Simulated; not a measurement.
# Al(111) + 1 ML Na (hollow) / vacuum / Al(111): current against voltage, part 2 of 2

Wanted: I(V), the biased transmission and the potential profile of Al(111) + 1 ML Na (hollow) / vacuum / Al(111).

unnamed code; plane-wave DFT, PBE, PAW files; relaxation of a short slab with its outermost layers held (the session's first sound run).

So far. Step 2 (Relaxing the junction's middle): The largest force component on a free atom ends at 0.015 eV/Å, under the tolerance of 0.03, after 4 steps.

## Step 3: The bias sweep

Bulk layers are now laid under and over the relaxed middle, so that the leads repeat exactly. The density is solved on a 8×8 mesh with one point along the slab's normal, since vacuum closes the cell; the transmission takes a finer 18×18 mesh, because tunnelling weighs small parts of the zone. The current is taken at 300 K, and the energy step of 0.036 eV resolves that Fermi function; the density is filled with the wider smearing of 0.1 eV, which the coarser mesh needs. The outer part of each lead acts as a reservoir. Both signs of the bias are run because the two electrodes differ.

This step: plane-wave DFT, PBE, PAW files; density and current solved under bias between two reservoirs (Landauer), middle relaxed in a short slab, bulk layers laid on.

System of this step: Al(111) + 1 ML Na (hollow) / vacuum / Al(111). The cell holds 28 atoms: 27 Al and 1 Na. Cell: a = 2.862 Å, b = 2.862 Å, c = 80.180 Å, α = 90.0°, β = 90.0°, γ = 120.0°. It derives from Al. Regions: left lead, 15 atoms (14 Al and 1 Na); right lead, 13 atoms (13 Al). Vacuum lies along c.

input.yaml reads:

```yaml
crystal:
  lattice:
    - [2.862347037, 0.0, 0.0]
    - [-1.4311735185, 2.4788652485, 0.0]
    - [0.0, 0.0, 80.1804645205]
  atoms:
    - { symbol: Al, position: [0.6666666667, 0.3333333333, 0.0873030612] }
    - { symbol: Al, position: [0.0, 0.0, 0.1164510162] }
    - { symbol: Al, position: [0.3333333333, 0.6666666667, 0.1455989711] }
    - { symbol: Al, position: [0.6666666667, 0.3333333333, 0.1747469261] }
    - { symbol: Al, position: [0.0, 0.0, 0.2038948811] }
    - { symbol: Al, position: [0.3333333333, 0.6666666667, 0.233042836] }
    - { symbol: Al, position: [0.6666666667, 0.3333333333, 0.262190791] }
    - { symbol: Al, position: [0.0, 0.0, 0.291338746] }
    - { symbol: Al, position: [0.3333333333, 0.6666666667, 0.3204867009] }
    - { symbol: Al, position: [0.6666666667, 0.3333333333, 0.3496346559] }
    - { symbol: Al, position: [0.0, 0.0, 0.3787826109] }
    - { symbol: Al, position: [0.3333333333, 0.6666666667, 0.4079305658] }
    - { symbol: Al, position: [0.6666666667, 0.3333333333, 0.4384496656] }
    - { symbol: Al, position: [0.0, 0.0, 0.4687756957] }
    - { symbol: Na, position: [0.6666666667, 0.3333333333, 0.5069052234] }
    - { symbol: Al, position: [0.0, 0.0, 0.5615582601] }
    - { symbol: Al, position: [0.3333333333, 0.6666666667, 0.5920694342] }
    - { symbol: Al, position: [0.6666666667, 0.3333333333, 0.6212173891] }
    - { symbol: Al, position: [0.0, 0.0, 0.6503653441] }
    - { symbol: Al, position: [0.3333333333, 0.6666666667, 0.6795132991] }
    - { symbol: Al, position: [0.6666666667, 0.3333333333, 0.708661254] }
    - { symbol: Al, position: [0.0, 0.0, 0.737809209] }
    - { symbol: Al, position: [0.3333333333, 0.6666666667, 0.766957164] }
    - { symbol: Al, position: [0.6666666667, 0.3333333333, 0.7961051189] }
    - { symbol: Al, position: [0.0, 0.0, 0.8252530739] }
    - { symbol: Al, position: [0.3333333333, 0.6666666667, 0.8544010289] }
    - { symbol: Al, position: [0.6666666667, 0.3333333333, 0.8835489838] }
    - { symbol: Al, position: [0.0, 0.0, 0.9126969388] }
kpoints:
  mp_grid: { grid: [8, 8, 1] }
hamiltonian:
  xc: pbe
scf:
  occupations: { method: fermi_dirac, width: 0.1 }
  max_iter: 80
output:
  current_voltage:
    leads: [[4, 5], [22, 23]]
    bias: [0.5, -0.5, 1.0, -1.0]
    kmesh: [18, 18]
    de: 0.036
    electrode_ends: [14, 15]
  write_potential: true
  write_density: true
  volumetric_format: npy
  elf: true
```

The run is started by

```console
$ dft run input.yaml --threads 8 --pin off --max-ram 14336MiB --backend cpu --events-out ev --progress --plain --runs-dir out
```

Numbers of over 12 decimals in the logs are rounded to 6 here.

Log:

```text
[...]
Crystal: 28 atoms, lattice volume = 568.910 Å³
Basis set: ecut = 420 eV, 11163 PW (Γ)
Bands: 73, of which v1, the nominal top of the filled ones, is band 45 counted from 1 (44 counted from 0)
Symmetry: 6 space group operations
[...]
k-points: 10 of 64 (time reversal used)
[...]
SCF iter   1: F=—  HF=-15997.906628 eV  |F-HF|=—  |Δ(HF+E_count)|=         —  Δρ=7.49e-3  dr2=3.45e2  ethr=1.77e-3  ⟨swp⟩=12.6  Hψ=4788  notcnv=0  defer=32
[...]
SCF iter   7: F=-15997.330421 eV  HF=-15997.330421 eV  |F-HF|=1.82e-8  |Δ(HF+E_count)|=   6.00e-8  Δρ=1.73e-6  dr2=4.63e-8  ethr=1.11e-10  ⟨swp⟩=44.1  Hψ=5157  notcnv=0
SCF 1 converged in 7 iterations: F = -15997.330421 eV  dr2 = 4.63e-8
[...]
bias +0 V, iteration  1: dr2 4.41e-2 eV, mean Fermi level 5.7003 eV
bias +0 V, iteration  2: dr2 1.97e-4 eV, mean Fermi level 5.7020 eV
bias +0 V, iteration  3: dr2 2.09e-5 eV, mean Fermi level 5.7020 eV
bias +0 V, iteration  4: dr2 1.64e-6 eV, mean Fermi level 5.7021 eV
bias +0 V, iteration  5: dr2 1.67e-7 eV, mean Fermi level 5.7021 eV
bias +0 V, iteration  6: dr2 2.15e-8 eV, mean Fermi level 5.7021 eV
bias +0.5 V, iteration  1: dr2 1.69e2 eV, mean Fermi level 5.6821 eV
bias +0.5 V, iteration  2: dr2 2.43e0 eV, mean Fermi level 5.6856 eV
bias +0.5 V, iteration  3: dr2 1.33e-2 eV, mean Fermi level 5.6870 eV
bias +0.5 V, iteration  4: dr2 9.07e-5 eV, mean Fermi level 5.6872 eV
bias +0.5 V, iteration  5: dr2 2.28e-5 eV, mean Fermi level 5.6873 eV
bias +0.5 V, iteration  6: dr2 2.75e-6 eV, mean Fermi level 5.6873 eV
bias +0.5 V, iteration  7: dr2 3.73e-7 eV, mean Fermi level 5.6874 eV
bias +0.5 V, iteration  8: dr2 3.29e-8 eV, mean Fermi level 5.6874 eV
bias -0.5 V, iteration  1: dr2 7.14e-2 eV, mean Fermi level 5.7094 eV
bias -0.5 V, iteration  2: dr2 1.89e-3 eV, mean Fermi level 5.7114 eV
bias -0.5 V, iteration  3: dr2 1.38e-4 eV, mean Fermi level 5.7119 eV
bias -0.5 V, iteration  4: dr2 2.52e-6 eV, mean Fermi level 5.7121 eV
bias -0.5 V, iteration  5: dr2 3.09e-7 eV, mean Fermi level 5.7121 eV
bias -0.5 V, iteration  6: dr2 1.16e-7 eV, mean Fermi level 5.7121 eV
bias -0.5 V, iteration  7: dr2 6.15e-9 eV, mean Fermi level 5.7121 eV
bias +1 V, iteration  1: dr2 3.84e-1 eV, mean Fermi level 5.6690 eV
bias +1 V, iteration  2: dr2 6.82e-3 eV, mean Fermi level 5.6733 eV
bias +1 V, iteration  3: dr2 8.74e-4 eV, mean Fermi level 5.6739 eV
bias +1 V, iteration  4: dr2 2.35e-5 eV, mean Fermi level 5.6743 eV
bias +1 V, iteration  5: dr2 1.91e-6 eV, mean Fermi level 5.6744 eV
bias +1 V, iteration  6: dr2 1.31e-6 eV, mean Fermi level 5.6744 eV
bias +1 V, iteration  7: dr2 5.16e-8 eV, mean Fermi level 5.6744 eV
bias -1 V, iteration  1: dr2 2.22e-1 eV, mean Fermi level 5.7189 eV
bias -1 V, iteration  2: dr2 1.23e-2 eV, mean Fermi level 5.7222 eV
bias -1 V, iteration  3: dr2 3.02e-4 eV, mean Fermi level 5.7228 eV
bias -1 V, iteration  4: dr2 4.78e-6 eV, mean Fermi level 5.7230 eV
bias -1 V, iteration  5: dr2 2.45e-6 eV, mean Fermi level 5.7230 eV
bias -1 V, iteration  6: dr2 2.61e-7 eV, mean Fermi level 5.7230 eV
bias -1 V, iteration  7: dr2 6.03e-9 eV, mean Fermi level 5.7230 eV
transmission: 167 of 1591 steps passed
transmission: 323 of 1591 steps passed
[...]
transmission: 1591 of 1591 steps passed
[...]
SCF converged after 7 iterations
Free energy (F): -15997.330421 eV
[...]
Internal energy: -15996.937908 eV  (E = F + TS)
E sigma→0 (E₀):  -15997.134165 eV
Entropy (-TS):   -0.392513 eV (-14.018 meV/atom)
Fermi energy:    5.699507 eV
[...]
--- Band table (eV; the first three rows and the last of 10) ---
  k-point 0: bands = [... 41 lower, 5.8012, 6.3532, 6.8658, 7.3474, 7.9148, 8.3320, 8.8915, 9.1722, ... 24 higher]
  k-point 1: bands = [... 41 lower, 6.1429, 6.6882, 7.2007, 7.6745, 8.2420, 8.6528, 9.2137, 9.5044, ... 24 higher]
  k-point 2: bands = [... 41 lower, 6.9637, 7.3291, 7.5541, 7.7356, 7.9138, 8.0724, 8.1479, 8.1921, ... 24 higher]
  k-point 9: bands = [... 41 lower, 4.5312, 4.5754, 4.6018, 4.6846, 4.7552, 4.7585, 4.9256, 4.9858, ... 24 higher]
--- Current–voltage curve ---
  leads      : [4, 5] from 7.00 to 32.71 and [22, 23] from 47.47 to 73.18 Å, reservoirs outside 23.36 and 56.82
  electrodes : end at 40.64 and 45.03 Å
  density    : 117 bands, filled at a thermal energy of 1.000e-1 eV; current at 300 K
  bias (V)   current (A)   every other point   every other energy   edges, levels   drop (V)   electrons moved   misfit (meV)   iterations
        +0      0.0000e0            0.0000e0             0.0000e0        0.0000e0     +0.000            0.00e0           19.2   6
      +0.5     1.1476e-5           1.1493e-5            1.1477e-5       1.3460e-8     +0.405           6.87e-3           25.3   8
      -0.5    -1.1122e-5          -1.1094e-5           -1.1122e-5       2.4178e-8     -0.408          -7.25e-3           20.2   7
        +1     2.3299e-5           2.3445e-5            2.3300e-5       3.5586e-8     +0.837           1.37e-2           24.1   7
        -1    -2.2228e-5          -2.2109e-5           -2.2215e-5       2.6686e-8     -0.839          -1.47e-2           21.5   7
  At 0 V the conductance is 2.2601e-5 S, 3.1854e14 S/m².
```

Elapsed: 2.7 min, on 8 threads of Arm Neoverse V2, shared host; peak memory 2.8 GiB.

This step gave:

```
free energy                               : -15997.3304 eV
energy at zero smearing                   : -15997.1342 eV
Fermi energy                              : 5.700 eV
conductance at 0 V                        : 3.19e14 S/m²
conductance at 0 V per cell               : 0.2917 G₀
current at 0.5 V                          : 1.15e-5 A
voltage drop at 0.5 V                     : 0.4051 V
current at -0.5 V                         : -1.11e-5 A
voltage drop at -0.5 V                    : -0.4077 V
current at 1 V                            : 2.33e-5 A
voltage drop at 1 V                       : 0.8369 V
current at -1 V                           : -2.22e-5 A
voltage drop at -1 V                      : -0.8387 V
cell area                                 : 7.095 Å²
I/V at the lowest positive bias, per cell : 0.2962 G₀
```

Cell area 7.095 Å². The current through one cell, I by bias:

```
bias (V)  current through one cell, I (μA)
  -1.000                             -22.2
  -0.500                             -11.1
   0.000                                 0
   0.500                              11.5
   1.000                              23.3
```

Curves for up to five of the biases; the window between the two Fermi levels is ±V/2. Transmission per spin, zone mean against energy, zero at the mean Fermi level; read off at these points:

```
energy (eV)    0 V  0.5 V  -0.5 V    1 V   -1 V
     -0.792      -      -       -  0.222  0.208
     -0.720      -      -       -  0.230  0.215
     -0.648      -      -       -  0.237  0.222
     -0.612      -      -       -  0.241  0.225
     -0.540      -  0.264   0.240  0.249  0.232
     -0.468      -  0.254   0.246  0.257  0.244
     -0.396      -  0.260   0.251  0.266  0.248
     -0.360      -  0.263   0.256  0.268  0.252
     -0.288  0.266  0.270   0.265  0.275  0.260
     -0.216  0.272  0.276   0.269  0.281  0.266
     -0.144  0.278  0.283   0.284  0.288  0.275
     -0.108  0.282  0.286   0.277  0.290  0.284
     -0.036  0.288  0.291   0.281  0.297  0.282
      0.000  0.292  0.293   0.290  0.300  0.284
      0.036  0.295  0.297   0.285  0.302  0.288
      0.108  0.301  0.305   0.294  0.309  0.295
      0.144  0.304  0.313   0.298  0.312  0.297
      0.216  0.310  0.318   0.333  0.318  0.302
      0.288  0.318  0.323   0.317  0.328  0.311
      0.360      -  0.330   0.326  0.338  0.319
      0.396      -  0.334   0.330  0.338  0.323
      0.468      -  0.342   0.338  0.344  0.342
      0.540      -  0.352   0.346  0.349  0.342
      0.612      -      -       -  0.357  0.349
      0.648      -      -       -  0.362  0.355
      0.720      -      -       -  0.371  0.364
      0.792      -      -       -  0.381  0.374
```

The open channels of the leads at 0 V, zone mean by energy, zero at the Fermi level:

```
energy (eV)  channels left  channels right
     -0.288           1.28            1.28
     -0.252           1.28            1.28
     -0.216           1.28            1.28
     -0.180           1.28            1.28
     -0.144           1.35            1.35
     -0.108           1.35            1.32
     -0.072           1.32            1.32
     -0.036           1.32            1.32
      0.000           1.34            1.34
      0.036           1.37            1.37
      0.072           1.37            1.37
      0.108           1.37            1.37
      0.144           1.37            1.37
      0.180           1.30            1.30
      0.216           1.34            1.37
      0.252           1.37            1.37
      0.288           1.41            1.43
```

The Hartree potential energy less that at 0 V, planar mean by z:

```
z (Å)  0.5 V (eV)  -0.5 V (eV)  1 V (eV)  -1 V (eV)
    0     -0.0185       3.2e-4   -0.0327    0.00608
    5       0.215       -0.228     0.431     -0.452
   10       0.232       -0.235     0.465     -0.471
   15       0.223       -0.230     0.447     -0.458
   20       0.205       -0.201     0.416     -0.406
   25       0.195       -0.187     0.402     -0.389
   30       0.190       -0.172     0.393     -0.365
   35       0.201       -0.198     0.409     -0.387
   40       0.143       -0.156     0.284     -0.318
   45      -0.230        0.230    -0.458      0.459
   50      -0.198        0.218    -0.411      0.444
   55      -0.211        0.221    -0.443      0.453
   60      -0.221        0.228    -0.450      0.462
   65      -0.250        0.247    -0.500      0.493
   70      -0.257        0.256    -0.517      0.513
   75      -0.252        0.244    -0.503      0.488
   80     -0.0272      0.00915   -0.0500     0.0236
```

Electrostatic potential energy in the ca plane at fractional y = 0.333, with atoms of Al and Na within 0.2 Å of it. With pseudopotentials it is smooth inside the atoms' cores, unlike the true potential.

Ten even steps from '0' (-13 eV) to '9' (9 eV), each cell a mean:
```
88876678851003788767899874225789999987667888
99988888721421588888999850002689999998888999
99998898612640489888999840001689999999889999
89988888730321588888999861002789999998888999
78876678862114787656899875336789999987667888
68753357887667886424789987777899999975335787
67742247888778886213689988778899999874125786
68753367886557886434789987667899999975336787
```
Columns run along c (16.0 Å, from fractional 0.39 to 0.59 of the cell; values clipped at the 3rd and 97th percentile), rows up along a (2.9 Å). Atoms in or near the plane, at fractional coordinates: Al at (0.44, 0.67), Na at (0.51, 0.67).

Valence density in the ca plane at fractional y = 0.333, with atoms of Al and Na within 0.2 Å of it. It is the smooth field of the valence electrons, not physical close to the nuclei.

Ten steps, logarithmic in the rise over the least value, from '0' (0 e/Å³) to '9' (17 e/Å³), each cell a mean:
```
11111111111111111111100002441000000011111111
11111111111001111111100016984100000001111101
10111111110001111111100027995100000001111001
11111111111001111111100015874000000001111111
11111111111111111111100002331000000011111111
11111111111111111111100000000000000011111111
11111111111111111111100000000000000011111111
11111111111111111111100000000000000011111111
```
Columns run along c (16.0 Å, from fractional 0.39 to 0.59 of the cell), rows up along a (2.9 Å). Atoms in or near the plane, at fractional coordinates: Al at (0.44, 0.67), Na at (0.51, 0.67).

ELF in the ca plane at fractional y = 0.333, with atoms of Al and Na within 0.2 Å of it. It is the smooth field of the valence electrons, not physical close to the nuclei.

Ten even steps from '0' (0.04) to '9' (0.72), each cell a mean:
```
65568887775346777898753103651011113589986546
43357877861003777787642017676001012579975334
32246777850312777777541027357101002478874223
43357877761004777888642016775001012579975334
65578887776457767899864102441012113689986556
87788776668887667789975310000242113689987778
88887666567886556778986431112552113699877778
77788876668887667889875310000132113689987667
```
Columns run along c (16.0 Å, from fractional 0.39 to 0.59 of the cell), rows up along a (2.9 Å). Atoms in or near the plane, at fractional coordinates: Al at (0.44, 0.67), Na at (0.51, 0.67).

The biased cycles converged, and the potential of a lead differs from one period to the next by at most 25 meV, within some hundredths of an eV as wanted.

By hand: at 1 V the transmission averages 0.301 per spin between −V/2 and V/2, so I ≈ G0 T V = 7.748×10⁻⁵ S × 0.301 × 1 V = 2.3e-5 A, against 2.3e-5 A from the program's sum.

## Step 4: Slope of the curve

This step: plane-wave DFT, PBE, PAW files; density and current solved under bias between two reservoirs (Landauer), differences of the sweep.

The dI/dV by differences by bias:

```
bias (V)  dI/dV by differences (G0 a cell)
  -0.750                             0.287
  -0.250                             0.287
   0.250                             0.296
   0.750                             0.305
```

Rectification, by row:

```
|V| (V)  I(+V) / |I(-V)|
    0.5            1.032
      1            1.048
```

## Step 5: What came out

| Item | Value |
| --- | --- |
| conductance at 0 V | 3.2e14 S/m² |
| current density at -1 V | -3.13e14 A/m² |
| current density at -0.5 V | -1.57e14 A/m² |
| current density at 0.5 V | 1.62e14 A/m² |
| current density at 1 V | 3.28e14 A/m² |
| voltage drop at 1 V | 0.837 V |

The junction passes 3.3e14 A/m² at 1 V and has a conductance of 3.2e14 S/m² at 0 V. With 0.29 G0 per surface cell the junction lies between tunnelling and contact. 83.7 % of the bias falls between the cuts in the two leads at 1 V, the rest at the reservoirs. From 0.5 to 1 V in size, I/V changes by a factor of 1.0 on the positive branch (near linear) and 1.00 on the negative one (near linear). At ±1 V the two directions differ by 4.8 % (6.0 % on the half mesh), too little to show a rectification. On every other k-point the current differs by up to 0.63 % (at 1 V), a sign, though no proof, that the mesh serves. After relaxation the Na layer stands 3.1 Å over the lower face and 4.4 Å under the upper one. A full monolayer in a 1×1 cell is an idealisation; many of these adsorbates order at lower coverage.

[Logs are printed without paths, hosts, clocks, repeated set-up lines and the standing remarks that a program may print on its own settings, such as how far it seeks lower states.]

[Hosts, paths, dates, database ids (printed as entryN), source tags and the programs' standing remarks are cut or masked in the printed files.]
